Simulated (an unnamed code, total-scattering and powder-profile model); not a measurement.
## LiMgIO: G(r) from the structure

Space group P4/mmm (no. 123), a = 3.5123 Å, c = 5.8378 Å.

| site | atom | x | y | z |
| --- | --- | --- | --- | --- |
| 1b | I | 0 | 0 | 1/2 |
| 1a | Mg | 0 | 0 | 0 |
| 1c | O | 1/2 | 1/2 | 0 |
| 1d | Li | 1/2 | 1/2 | 1/2 |

The structure is made up (other elements in a known structure type) and was relaxed with DFT (PBE) in that symmetry; it need not be stable.

G(r) = 4πr[ρ(r) − ρ₀] is calculated in real space: each pair gives a Gaussian of variance (Ui + Uj)(1 − δ₂/r² + Qbroad²r²) and weight bi bj/⟨b⟩², damped by exp(−(Qdamp r)²/2) and cut at Qmax. Settings: X-ray weights (bi = Z), Uiso I 0.005, Mg 0.0101, O 0.0118, Li 0.0127 Å², Qmax 30 Å⁻¹, Qdamp 0.005 Å⁻¹, Qbroad 0.02 Å⁻¹, δ₂ 2.5 Å², r up to 12.0 Å.

Predict G(r) up to 12 Å.

| maximum (Å) | G (Å⁻²) | heaviest pairs near it |
| --- | --- | --- |
| 2.48 | 0.4 | I–Li 2.484 Å, 4 per I on average; Mg–O 2.484 Å, 4 per Mg on average |
| 2.92 | 0.3 | I–Mg 2.919 Å, 2 per I on average |
| 3.51 | 8.0 | I–I 3.512 Å, 4 per I on average |
| 3.82 | 1.9 | I–O 3.833 Å, 8 per I on average |

Weights bi bj/⟨b⟩² an atom pair: I–I 7.78, I–Mg 1.76, I–O 1.17, I–Li 0.44, Mg–Mg 0.40, Mg–O 0.27, Mg–Li 0.10, O–O 0.18, O–Li 0.07, Li–Li 0.02.

Further pairs under 3.3 Å, not among the heaviest above: O–Li 2.919 Å, 2 per O.

Maxima of clear prominence from the shortest distance on, r in Å (G in Å⁻²): 2.48 (0.4), 2.92 (0.3), 3.51 (8.0), 3.82 (1.9), 4.57 (2.3), 4.97 (3.4), 5.79 (2.9), 6.29 (1.9), 6.83 (5.5), 7.70 (8.0), 8.37 (0.0), 9.14 (3.3), 9.80 (8.1), 10.51 (0.8), 11.11 (0.3), 11.53 (4.2).

r (Å), G (Å⁻²) and a bar:
```
     1.00      -0.70 ##########
     1.20      -0.84 #########
     1.40      -0.98 #########
     1.60      -1.11 #########
     1.80      -1.25 ########
     2.00      -1.38 ########
     2.20      -1.45 ########
     2.40      -0.09 ###########
     2.60      -0.59 ##########
     2.80      -0.65 ##########
     3.00      -0.29 ###########
     3.20      -2.07 ######
     3.40       2.56 #################
     3.60       4.76 ######################
     3.80       1.78 ###############
     4.00      -1.09 #########
     4.20      -2.82 #####
     4.40      -1.10 #########
     4.60       2.06 ################
     4.80      -1.04 #########
     5.00       3.01 ##################
     5.20      -3.18 ####
     5.40      -2.95 ####
     5.60      -0.63 ##########
     5.80       2.89 ##################
     6.00      -2.32 ######
     6.20       0.68 #############
     6.40      -0.18 ###########
     6.60      -3.17 ####
     6.80       5.30 ########################
     7.00       1.39 ##############
     7.20      -3.88 ##
     7.40      -3.58 ###
     7.60       5.53 ########################
     7.80       7.20 ############################
     8.00       1.30 ##############
     8.20      -1.90 #######
     8.40      -0.17 ###########
     8.60      -4.52 #
     8.80      -4.81 
     9.00      -0.99 #########
     9.20       2.23 ################
     9.40       0.29 ############
     9.60      -1.25 ########
     9.80       8.06 ##############################
    10.00      -0.50 ##########
    10.20      -2.50 #####
    10.40       0.15 ############
    10.60       0.13 ############
    10.80      -3.49 ###
    11.00      -1.80 #######
    11.20      -1.22 ########
    11.40       0.11 ###########
    11.60       3.12 ##################
    11.80      -1.23 ########
    12.00      -0.86 #########
```

Measured cost: 8.6 s on 4 threads of Arm Neoverse V1, shared host (unnamed code, cell relaxation, PBE, LiMgIO, 4 atoms, k-mesh 8×8×5, cutoff 420 eV).

[Logs are printed without paths, hosts, clocks, repeated set-up lines and the standing remarks that a program may print on its own settings, such as how far it seeks lower states.]

[A formula made up here can match a known compound.]
